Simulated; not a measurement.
# Quasiparticle gap of MoSTe/WSe2 (heterobilayer)

Wanted: the gap of MoSTe/WSe2 (heterobilayer) with a many-body correction, and the time that it takes.

Method: LDA, then G0W0 on it, plane waves, PAW.

### 1. The starting structure

The cell holds 6 atoms: 1 Mo, 1 S, 1 Te, 1 W and 2 Se. Its edges and angles: a = 3.270 Å, b = 3.270 Å, c = 43.900 Å, α = 90.0°, β = 90.0°, γ = 120.0°. Regions: layer 1 (MoSTe), 3 atoms (1 Mo, 1 S and 1 Te); layer 2 (WSe2), 3 atoms (1 W and 2 Se). Vacuum lies along c.

The structure was relaxed with LDA. The runs that relaxed it are not among those shown. Spin-orbit coupling is left out unless a step names it. The Coulomb interaction is cut off across the vacuum.

The logs state that the PAW files were generated under PBE.

### 2. The LDA band structure

Levels along a band path and on the mesh show where this functional puts the band edges.

This step: DFT, LDA, plane waves, PAW; PAW set soft_1.

input.yaml

```yaml
crystal:
  lattice:
    - [3.2699375088, 0.0, 0.0]
    - [-1.6349687544, 2.8318489514, 0.0]
    - [0.0, 0.0, 43.9]
  atoms:
    - { symbol: Mo, position: [0.3333333333, 0.6666666667, 0.4252716979] }
    - { symbol: S, position: [0.6666666667, 0.3333333333, 0.4587684496] }
    - { symbol: Te, position: [0.6666666667, 0.3333333333, 0.3820193645] }
    - { symbol: W, position: [0.3333333333, 0.6666666667, 0.5802566344] }
    - { symbol: Se, position: [0.6666666667, 0.3333333333, 0.6179806355] }
    - { symbol: Se, position: [0.6666666667, 0.3333333333, 0.5424988879] }
  periodic: [true, true, false]
kpoints:
  mp_grid: { grid: [6, 6, 1] }
  band_path:
    path:
      - [0, 0, 0]
      - [0.5, 0, 0]
      - [0.3333333333333, 0.3333333333333, 0]
      - [0, 0, 0]
    npoints: 10
hamiltonian:
  xc: lda
  pseudopotentials: { kind: paw, paw: { folder: soft_1 }, xc_functional: pbe }
scf:
  occupations: { method: fermi_dirac, width: 0.02 }
  n_extra_bands: 6
output:
  eigenvalues: true
  write_density: true
  write_potential: true
  elf: true
  volumetric_format: npy
```

Started as:

```bash
$ dft run input.yaml --threads 4 --pin off --max-ram 17510MiB --backend cpu --events-out ev --progress --plain --runs-dir out
```

Numbers of over 12 decimals in the logs are rounded to 6 here.

Log:

```text
scf.n_extra_bands = 6 over 41 filled bands (N_el = 82.0): the run solves 47 bands
Engine: dft, aarch64-unknown-linux-gnu
Pseudopotentials: kind: paw
Pseudopotential: Mo, paw, valence charge 14, recommended cutoff 420 eV (normal), soft_1/Mo.paw
Pseudopotential: S, paw, valence charge 6, recommended cutoff 420 eV (normal), soft_1/S.paw
Pseudopotential: Te, paw, valence charge 16, recommended cutoff 420 eV (normal), soft_1/Te.paw
Pseudopotential: W, paw, valence charge 14, recommended cutoff 420 eV (normal), soft_1/W.paw
Pseudopotential: Se, paw, valence charge 16, recommended cutoff 420 eV (normal), soft_1/Se.paw
Functional definition: SPW92
  exchange = slater_x
  correlation = pw_c
Crystal: 6 atoms, lattice volume = 406.513 Å³
Basis set: ecut = 420 eV, 8091 PW (Γ)
Bands: 47, of which v1, the nominal top of the filled ones, is band 41 counted from 1 (40 counted from 0)
Symmetry: 6 space group operations
Space group: P3m1 (ITA 156), of the structure as read, at distance tolerance 7.4e-5 Å
k-points: 7 of 36 (time reversal used)
Non-local potential: Mo, projectors of the file, l = 0: 3, l = 1: 2, l = 2: 2, l = 3: 1
Non-local potential: S, projectors of the file, l = 0: 2, l = 1: 2, l = 2: 1
Non-local potential: Te, projectors of the file, l = 0: 2, l = 1: 2, l = 2: 2, l = 3: 1
Non-local potential: W, projectors of the file, l = 0: 3, l = 1: 2, l = 2: 2, l = 3: 1
Non-local potential: Se, projectors of the file, l = 0: 2, l = 1: 2, l = 2: 3, l = 3: 1
PAW form: soft (Blöchl's): semilocal exchange-correlation on the pseudo side does not see the compensation charge
PAW frozen core: Mo, regenerated for the run's functional, and the local potential with it (the file was generated under x = pbe(κ = 0.804, μ = 0.219515), c = pbe(β = 0.066725))
PAW frozen core: S, regenerated for the run's functional, and the local potential with it (the file was generated under x = pbe(κ = 0.804, μ = 0.219515), c = pbe(β = 0.066725))
PAW frozen core: Te, regenerated for the run's functional, and the local potential with it (the file was generated under x = pbe(κ = 0.804, μ = 0.219515), c = pbe(β = 0.066725))
PAW frozen core: W, regenerated for the run's functional, and the local potential with it (the file was generated under x = pbe(κ = 0.804, μ = 0.219515), c = pbe(β = 0.066725))
PAW frozen core: Se, regenerated for the run's functional, and the local potential with it (the file was generated under x = pbe(κ = 0.804, μ = 0.219515), c = pbe(β = 0.066725))
PAW one-centre angular grid: Mo, 590 points (default); XC on 64 Gauss nodes
PAW one-centre angular grid: S, 110 points (default); XC on 64 Gauss nodes
PAW one-centre angular grid: Te, 590 points (default); XC on 64 Gauss nodes
PAW one-centre angular grid: W, 590 points (default); XC on 64 Gauss nodes
PAW one-centre angular grid: Se, 590 points (default); XC on 64 Gauss nodes
Initial wavefunctions: pseudopotential atomic-orbital guess
Functional: x = slater, c = lda
SCF iter   1: F=—  HF=-33441.779211 eV  |F-HF|=—  |Δ(HF+E_count)|=         —  Δρ=2.88e-2  dr2=6.18e0  ethr=3.10e-3  ⟨swp⟩=16.4  Hψ=2000  notcnv=0
preconditioner: auto → Resta (q_TF=auto, 2.089 Å⁻¹)  ε∞=2.9  [insulator: Δε(μ)=0.900 eV  Ē_g=7.997 eV  σ=0.020 eV  W_gap=1.00  n_scr=28 (ndim 8)  ℏωp=11.1 eV  f_vac=0.674  D(μ)=0.00/eV (n_scr^D=0)  ε∞_Penn≈2.9  vacuum switching on, ρ_ref=4.6e-3 e/Å³]
SCF iter   2: F=—  HF=-33440.942790 eV  |F-HF|=—  |Δ(HF+E_count)|=   8.36e-1  Δρ=2.31e-2  dr2=5.42e1  ethr=3.10e-3  ⟨swp⟩=4.9  Hψ=891  notcnv=0  defer=7  recentre
preconditioner: auto → LDOS  [metal: Δε(μ)=0.036 eV  Ē_g=7.425 eV  σ=0.020 eV  W_gap=0.36  n_scr=28 (ndim 8)  ℏωp=11.1 eV  f_vac=0.673  D(μ)=15.04/eV (n_scr^D=150)  β→1.0]
SCF iter   3: F=—  HF=-33440.783203 eV  |F-HF|=—  |Δ(HF+E_count)|=   1.60e-1  Δρ=1.78e-2  dr2=2.49e0  ethr=3.10e-3  ⟨swp⟩=4.9  Hψ=703  notcnv=0  defer=8
SCF iter   4: F=—  HF=-33440.740716 eV  |F-HF|=—  |Δ(HF+E_count)|=   4.25e-2  Δρ=1.13e-2  dr2=7.40e0  ethr=3.04e-3  ⟨swp⟩=4.3  Hψ=659  notcnv=0  defer=9  recentre
SCF iter   5: F=—  HF=-33440.254182 eV  |F-HF|=—  |Δ(HF+E_count)|=   4.87e-1  Δρ=2.85e-3  dr2=1.41e-1  ethr=3.04e-3  ⟨swp⟩=3.4  Hψ=597  notcnv=0  defer=9
SCF iter   6: F=—  HF=-33440.369819 eV  |F-HF|=—  |Δ(HF+E_count)|=   1.16e-1  Δρ=7.11e-3  dr2=1.52e0  ethr=1.72e-4  ⟨swp⟩=6.4  Hψ=851  notcnv=0  defer=8
SCF iter   7: F=—  HF=-33440.238497 eV  |F-HF|=—  |Δ(HF+E_count)|=   1.31e-1  Δρ=1.24e-3  dr2=1.02e-1  ethr=1.72e-4  ⟨swp⟩=5.9  Hψ=744  notcnv=0  defer=9
SCF iter   8: F=—  HF=-33440.233639 eV  |F-HF|=—  |Δ(HF+E_count)|=   4.86e-3  Δρ=8.44e-4  dr2=2.40e-2  ethr=1.24e-4  ⟨swp⟩=3.4  Hψ=536  notcnv=0  defer=10
SCF iter   9: F=—  HF=-33440.231781 eV  |F-HF|=—  |Δ(HF+E_count)|=   1.86e-3  Δρ=4.13e-4  dr2=1.37e-2  ethr=2.92e-5  ⟨swp⟩=3.1  Hψ=532  notcnv=0  defer=10
SCF iter  10: F=—  HF=-33440.229850 eV  |F-HF|=—  |Δ(HF+E_count)|=   1.93e-3  Δρ=4.37e-4  dr2=4.69e-3  ethr=1.67e-5  ⟨swp⟩=4.0  Hψ=493  notcnv=0  defer=10
SCF iter  11: F=—  HF=-33440.229123 eV  |F-HF|=—  |Δ(HF+E_count)|=   7.27e-4  Δρ=1.53e-4  dr2=1.02e-3  ethr=5.72e-6  ⟨swp⟩=2.9  Hψ=517  notcnv=0  defer=9
SCF iter  12: F=—  HF=-33440.228854 eV  |F-HF|=—  |Δ(HF+E_count)|=   2.68e-4  Δρ=7.92e-5  dr2=3.71e-5  ethr=1.24e-6  ⟨swp⟩=3.3  Hψ=537  notcnv=0  defer=9
SCF iter  13: F=—  HF=-33440.228634 eV  |F-HF|=—  |Δ(HF+E_count)|=   2.20e-4  Δρ=2.05e-5  dr2=3.03e-6  ethr=4.52e-8  ⟨swp⟩=3.4  Hψ=606  notcnv=0  defer=9
SCF iter  14: F=—  HF=-33440.228635 eV  |F-HF|=—  |Δ(HF+E_count)|=   9.49e-7  Δρ=6.09e-6  dr2=1.79e-7  ethr=3.70e-9  ⟨swp⟩=3.0  Hψ=614  notcnv=0  defer=9
SCF iter  15: F=-33440.228635 eV  HF=-33440.228635 eV  |F-HF|=5.23e-8  |Δ(HF+E_count)|=   5.30e-8  Δρ=2.31e-6  dr2=6.37e-8  ethr=1.22e-10  ⟨swp⟩=17.7  Hψ=1472  notcnv=0
SCF 1 converged in 15 iterations: F = -33440.228635 eV  dr2 = 6.37e-8
  greatest PAW one-centre occupation: 1.000 electrons in one spin orbital (limit 2), on the Se atom at site 4 (counted from 0), in its partial waves of l = 2
NSCF: frozen V_eff on 31 k-points
WARN: The output density's exchange-correlation potential varies sharply where the density is thin. Do not read a vacuum level from v_tot or v_xc, or from such a field of the output density. On a cell that repeats whose density bears no net charge and no dipole along the vacuum's axis use v_es (v_loc + v_h of the components); under efield.dipole_correction with no amplitude use v_es + v_field, which holds any externa [...]
SCF converged after 15 iterations
Free energy (F): -33440.228635 eV
Harris-Foulkes:  -33440.228635 eV  (|F-HF|=5.23e-8)
Internal energy: -33440.228634 eV  (E = F + TS)
E sigma→0 (E₀):  -33440.228634 eV
Entropy (-TS):   -0.000000 eV (-0.000 meV/atom)
Fermi energy:    -4.433754 eV
--- Per-component energies (eV) ---
  E_band       = -2620.680924
  E_kinetic    = 1353.681044
  E_local      = -434994.409244  (includes V_loc(G=0)·N_el)
  E_nonlocal   = -457.909425
  E_hartree    = 216714.312917
  E_xc         = -823.493653
  E_vxc        = -821.065921  (∫ρ·V_xc dr)
  E_paw        = -20612.955968  (= ΣΔE_a)
  E_vpaw       = -1129.630068  (= ΣTr[D̂ρ^β])
  E_aug_tail   = -0.000495  (compensation charges beyond the density's cutoff)
  E_ewald      = 205374.523564
  E_core_change = 6.022625  (= ΣΔE_core)
  E_smearing   = -0.000000  (= −TS)
  E_closure    = -0.000000  (closes the sum)
  Σ components = -33440.228635   (vs F -33440.228635, Δ=0.00e0)
--- Band table (eV; the first three rows and the last of 7) ---
  k-point 0: bands = [... 37 lower, -5.9368, -5.9368, -5.4940, -4.8112, -2.5661 (-2.5660°), -2.5661 (-2.5660°), -1.6377, -1.6377, ... 2 higher]
  k-point 1: bands = [... 37 lower, -6.4641, -6.0740, -5.5564, -5.1583, -3.2928, -2.8445, -2.5896, -2.4091, ... 2 higher]
  k-point 2: bands = [... 37 lower, -6.2499, -6.0973, -5.9362, -5.9064, -3.9172, -3.3021, -2.5850, -2.3261, ... 2 higher]
  k-point 6: bands = [... 37 lower, -7.5208, -6.9672, -5.6930, -4.7164, -4.0393, -3.1681, -3.0634, -2.2488, ... 2 higher]
  ° read free of the cell's end (the report's vacuum.weakly_bound_levels)
```

Wall time 11 s (4 threads of Arm Neoverse V2, shared host); peak memory 0.98 GiB; 44 s of CPU time.

Reading the cycles: dr2 is the Hartree energy of the density residual (eV), the measure of convergence; HF is the Harris–Foulkes estimate of the energy, which meets the free energy F at convergence.

This step gave:

| Item | Value |
| --- | --- |
| filled bands | 41 |
| gap | 0.5433 eV |
| valence top at | K |
| conduction bottom at | k = (0.200, 0.200, 0.000) |
| least direct gap | 0.6771 eV |
| cell height | 43.90 Å |
| thickness between outer atoms | 10.36 Å |
| ionisation potential (top face) | 5.382 eV |
| electron affinity (top face) | 4.839 eV |

Over mesh and path the gap is 0.543 eV, from k = (0.333, 0.333, 0.000) to k = (0.200, 0.200, 0.000). The least direct gap found is 0.677 eV, at k = (0.333, 0.333, 0.000). The program's warnings for this run: xc potential rough in thin density.

Electronic bands along the path, in eV, zero at the top of the highest nominally filled band:

| point | band 38 | band 39 | band 40 | band 41 | band 42 | band 43 | band 44 | band 45 |
| --- | --- | --- | --- | --- | --- | --- | --- | --- |
| Γ | -1.22 | -1.22 | -0.78 | -0.09 | 2.15 | 2.15 | 3.08 | 3.08 |
| halfway | -1.66 | -1.58 | -1.23 | -0.91 | 0.80 | 1.74 | 1.86 | 2.31 |
| M | -1.40 | -1.05 | -0.93 | -0.85 | 1.26 | 1.28 | 2.51 | 2.71 |
| halfway | -2.63 | -2.08 | -0.98 | -0.36 | 0.97 | 1.72 | 2.26 | 2.34 |
| K | -2.80 | -2.25 | -0.98 | 0.00 | 0.68 | 1.55 | 1.65 | 2.47 |
| halfway | -2.01 | -1.30 | -1.00 | -0.78 | 0.59 | 1.45 | 1.62 | 2.03 |
| Γ | -1.22 | -1.22 | -0.78 | -0.09 | 2.15 | 2.15 | 3.08 | 3.08 |

Electrostatic potential energy in the ca plane at fractional y = 0.333, with atoms of S and Te and Se within 0.2 Å of it. With pseudopotentials it is smooth inside the atoms' cores, unlike the true potential.

Ten even steps from '0' (-40 eV) to '9' (0 eV), each cell a mean:
```
99999999999999999731126888874358999997545688
99999999999999998415613788730005999985686478
99999999999999998329941788710003899974898478
99999999999999998514513788740015999985575478
99999999999999999742137777775468999997555777
99999999999999999887778765678899999999888875
99999999999999999988888754578999999999999864
99999999999999999887778765688899999999888876
```
Columns run along c (16.0 Å, from fractional 0.22 to 0.59 of the cell; values clipped at the 3rd and 97th percentile), rows up along a (3.3 Å). Atoms in or near the plane, at fractional coordinates: S at (0.46, 0.67), Te at (0.38, 0.67), Se at (0.54, 0.67).

Valence density in the ca plane at fractional y = 0.333, with atoms of S and Te and Se within 0.2 Å of it. It is the smooth field of the valence electrons, not physical close to the nuclei.

Ten steps, logarithmic in the rise over the least value, from '0' (0 e/Å³) to '9' (42 e/Å³), each cell a mean:
```
00000000000012332111111222100000122211111122
00000000000014664210112222210001257621111257
00000000000125775210112212210001279831101269
00000000000013564211112222210001257521111247
00000000000011232111111221100000122211111122
00000000000000111111111110000000001111111111
00000000000000000011211000000000000011221100
00000000000000111111111110000000001111111111
```
Columns run along c (16.0 Å, from fractional 0.26 to 0.62 of the cell), rows up along a (3.3 Å). Atoms in or near the plane, at fractional coordinates: S at (0.46, 0.67), Te at (0.38, 0.67), Se at (0.62, 0.67), Se at (0.54, 0.67).

### 3. One-shot GW

G0W0 replaces the xc potential by a self-energy built once from the orbitals of the start. Levels are corrected in the window of bands that the input names, at points of the mesh.

This step: G0W0 on LDA, plane waves, PAW; PAW set soft_1.

input.yaml, the sections that differ from step 2:

```yaml
kpoints:
  mp_grid: { grid: [6, 6, 1] }
scf:
  occupations: { method: fixed }
  convergence: { dr2_threshold: 1.0e-10 }
gw:
  n_empty_bands: 599
  ecut_chi: 75.0
  qp_bands: [v2, c2]
  qp_kpoints: band_edges
  screening: { model: contour_deformation }
# crystal, hamiltonian: as in step 2
# output: removed
```

Log:

```text
[...]
Crystal: 6 atoms, lattice volume = 406.513 Å³
Basis set: ecut = 420 eV, 8091 PW (Γ)
Bands: 50, of which v1, the nominal top of the filled ones, is band 41 counted from 1 (40 counted from 0)
Symmetry: 6 space group operations
[...]
k-points: 7 of 36 (time reversal used)
[...]
SCF iter   1: F=—  HF=-33441.778667 eV  |F-HF|=—  |Δ(HF+E_count)|=         —  Δρ=2.89e-2  dr2=6.18e0  ethr=3.10e-3  ⟨swp⟩=6.9  Hψ=1602  notcnv=0  defer=41
[...]
SCF iter  22: F=-33440.228635 eV  HF=-33440.228635 eV  |F-HF|=7.28e-10  |Δ(HF+E_count)|=  1.46e-11  Δρ=3.80e-8  dr2=9.66e-12  ethr=1.00e-12  ⟨swp⟩=21.0  Hψ=1987  notcnv=0
SCF 1 converged in 22 iterations: F = -33440.228635 eV  dr2 = 9.66e-12
[...]
NSCF: frozen V_eff on 7 k-points
G₀W₀ screening: q 1/7
[... further progress lines ...]
SCF converged after 22 iterations
Free energy (F): -33440.228635 eV
[...]
Internal energy: -33440.228635 eV  (E = F + TS)
E sigma→0 (E₀):  -33440.228635 eV
Fermi energy:    -4.716458 eV
[...]
--- Band table (eV; the first three rows and the last of 7) ---
  k-point 0: bands = [... 37 lower, -5.9368, -5.9368, -5.4940, -4.8112, -2.5661 (-2.5661°), -2.5661 (-2.5661°), -1.6377 (-1.6377°), -1.6377 (-1.6377°), ... 5 higher]
  k-point 1: bands = [... 37 lower, -6.4641, -6.0740, -5.5564, -5.1583, -3.2927, -2.8445, -2.5896, -2.4091, ... 5 higher]
  k-point 2: bands = [... 37 lower, -6.2499, -6.0973, -5.9363, -5.9065, -3.9172, -3.3021, -2.5850, -2.3261, ... 5 higher]
  k-point 6: bands = [... 37 lower, -7.5207, -6.9672, -5.6930, -4.7165, -4.0393, -3.1681, -3.0634, -2.2488, ... 5 higher]
  ° read free of the cell's end (the report's vacuum.weakly_bound_levels)
--- G₀W₀: contour deformation, 8 samples at zero and on the imaginary axis and 1 off it, 36 q-points, 599 empty bands' worth ---
  eigenvalues of the whole cell's RPA ε∞ on this k-mesh (on a slab, of 1 + 4πα/V) = 1.2567, 5.7948, 5.7948; static W/v taken at q = 0 is 0.321312
  bands read: the sum over 640 bands ends inside a degenerate multiplet in 1 slot, whose members it reads at an even weight; the widest, k=0: bands 640 to 641 (counted from 1) at 1/2 each
  gw.qp_kpoints: band_edges: 7 of 7 stored k-points solved, in 1 pass; an edge of the gap read off the rows below is read off those points alone
    ik  band        ε_KS         Σx   Σc(E_QP)       V_xc       Z   E_QP_lin       E_QP  E_QP is
     0    40     -5.4940   -17.8017     0.9745   -16.9185  0.7222    -5.4030    -5.4028  root
     0    41     -4.8112   -18.7611     0.7349   -18.1746  0.7323    -4.6633    -4.6629  root
     0    42     -2.5661   -13.8146    -4.0877   -18.6151  0.7099    -1.8322    -1.8533  root
     0    43     -2.5661   -13.8146    -4.0877   -18.6151  0.7099    -1.8322    -1.8533  root
     1    40     -5.5564   -18.3918     1.2366   -17.2197  0.7241    -5.4920    -5.4918  root
     1    41     -5.1583   -18.9956     0.9575   -18.1760  0.7311    -5.0208    -5.0205  root
     1    42     -3.2927   -12.9003    -3.7680   -17.3648  0.7301    -2.5779    -2.5962  root
     1    43     -2.8445   -13.2952    -4.0854   -18.1211  0.7278    -2.0854    -2.1040  root
     2    40     -5.9363   -18.4639     1.3011   -17.2353  0.7227    -5.8639    -5.8638  root
     2    41     -5.9065   -19.1794     1.7433   -17.4245  0.7360    -5.9181    -5.9181  root
     2    42     -3.9172   -13.6001    -3.8383   -18.1778  0.7243    -3.1588    -3.1778  root
     2    43     -3.3021   -14.9077    -3.9574   -19.6410  0.7107    -2.5041    -2.5262  root
     3    40     -5.6444   -17.8548     1.3436   -16.4709  0.7372    -5.6847    -5.6846  root
     3    41     -5.5695   -18.5133     1.7170   -16.7312  0.7447    -5.6347    -5.6346  root
     3    42     -3.4536   -16.4193    -4.2992   -21.6191  0.7017    -2.5190    -2.5530  root
     3    43     -3.4354   -13.8526    -4.2741   -18.8690  0.7102    -2.6670    -2.6931  root
     4    40     -5.7118   -18.8045     1.3433   -17.5433  0.7261    -5.6297    -5.6295  root
     4    41     -5.5003   -19.4506     1.1623   -18.4275  0.7270    -5.3616    -5.3611  root
     4    42     -4.1291   -13.5354    -3.5043   -17.7614  0.7322    -3.3924    -3.4074  root
     4    43     -3.2681   -14.2899    -4.1514   -19.2123  0.7124    -2.4718    -2.4971  root
     5    40     -5.8081   -18.4051     0.8331   -17.7670  0.7200    -5.6141    -5.6131  root
     5    41     -5.2325   -18.5615     0.9523   -17.7146  0.7370    -5.1270    -5.1271  root
     5    42     -3.8306   -14.2076    -3.8095   -18.7601  0.7190    -3.0675    -3.0876  root
     5    43     -3.1383   -15.7365    -4.4817   -21.0651  0.6962    -2.2582    -2.2913  root
     6    40     -5.6930   -18.3593     0.4400   -18.1926  0.7193    -5.4211    -5.4197  root
     6    41     -4.7165   -18.5472     0.4762   -18.2410  0.7368    -4.5470    -4.5465  root
     6    42     -4.0393   -15.6003    -3.8933   -20.3256  0.7110    -3.1832    -3.2074  root
     6    43     -3.1681   -13.3156    -4.0190   -18.0792  0.7222    -2.4043    -2.4236  root
```

Elapsed: 11 min, on 4 threads; peak memory 7.4 GiB; 43 min of CPU time.

This step gave:

| Item | Value |
| --- | --- |
| bands summed | 640 |
| plane waves in the screening matrix | 565 |
| q-points in the mesh | 36 |
| G0W0 gap over the corrected points | 1.139 eV |
| k of the valence top | 0.3333, 0.3333, 0 |
| k of the conduction bottom | 0.1667, 0.1667, 0 |
| starting gap on the mesh | 0.5873 eV |
| Z at the valence top | 0.7368 |
| Z at the conduction bottom | 0.7322 |
| least direct G0W0 gap over the corrected points | 1.339 eV |

Over all 7 irreducible mesh points the G0W0 gap is 1.139 eV, from k = (0.333, 0.333, 0.000) to k = (0.167, 0.167, 0.000). The LDA gap of this run on the mesh is 0.587 eV. The two states that bound the G0W0 gap lie that far apart at the start, so the correction of the gap is 1.139 − 0.587 = +0.552 eV. The program's warnings for this run: metallic iterate.

Labels follow the order of the start: v1 is the top filled band, c1 the lowest empty one; levels that stay degenerate share a row, the window can cut a multiplet, doubted levels are not marked in this list, bands outside the window were not corrected, and the list may be a part of the corrected levels. Levels before and after the correction, in eV, zero at the valence-band top of each column:

|  | conduction bottom | valence top |
| --- | --- | --- |
| Kohn-Sham | 0.59 | 0.00 |
| G0W0 | 1.14 | 0.00 |

|  | level | occupation | energy (eV) |
| --- | --- | --- | --- |
| Kohn-Sham | (0.167 0.167 0) v2 | 2 | -0.995 |
| Kohn-Sham | (0.167 0.167 0) v1 | 2 | -0.784 |
| Kohn-Sham | (0.167 0.167 0) c1 | 0 | 0.587 |
| Kohn-Sham | (0.167 0.167 0) c2 | 0 | 1.448 |
| Kohn-Sham | (0.333 0.333 0) v2 | 2 | -0.977 |
| Kohn-Sham | (0.333 0.333 0) v1 | 2 | 0.000 |
| Kohn-Sham | (0.333 0.333 0) c1 | 0 | 0.677 |
| Kohn-Sham | (0.333 0.333 0) c2 | 0 | 1.548 |
| G0W0 | (0.167 0.167 0) v2 | 2 | -1.083 |
| G0W0 | (0.167 0.167 0) v1 | 2 | -0.815 |
| G0W0 | (0.167 0.167 0) c1 | 0 | 1.139 |
| G0W0 | (0.167 0.167 0) c2 | 0 | 2.049 |
| G0W0 | (0.333 0.333 0) v2 | 2 | -0.873 |
| G0W0 | (0.333 0.333 0) v1 | 2 | 0.000 |
| G0W0 | (0.333 0.333 0) c1 | 0 | 1.339 |
| G0W0 | (0.333 0.333 0) c2 | 0 | 2.123 |

The parts of the quasiparticle energy for the two states that bound the G0W0 gap, in eV on the run's own scale (QP = start + Σx + Σc − Vxc, with Σc at the quasiparticle energy):

| edge | k | band | start | Σx | Σc | Vxc | Z | QP |
| --- | --- | --- | --- | --- | --- | --- | --- | --- |
| valence top | (0.333, 0.333, 0.000) | 41 | −4.716 | −18.547 | 0.476 | −18.241 | 0.737 | −4.546 |
| conduction bottom | (0.167, 0.167, 0.000) | 42 | −4.129 | −13.535 | −3.504 | −17.761 | 0.732 | −3.407 |

[end of part 1 of 2]

[Paths, hosts, dates, memory and timing lines, banners, echoed tables and standing remarks are left out of the program output.]

[Logs are printed without paths, hosts, clocks, repeated set-up lines and the standing remarks that a program may print on its own settings, such as how far it seeks lower states.]

[Runs of the session that timed out or met a known fault of the program may be left out.]

[Cells called generated may have been cut or substituted from an entry of the Crystallography Open Database or the Materials Project.]

[Hosts, paths, dates, database ids (printed as entryN), source tags and the programs' standing remarks are cut or masked in the printed files.]
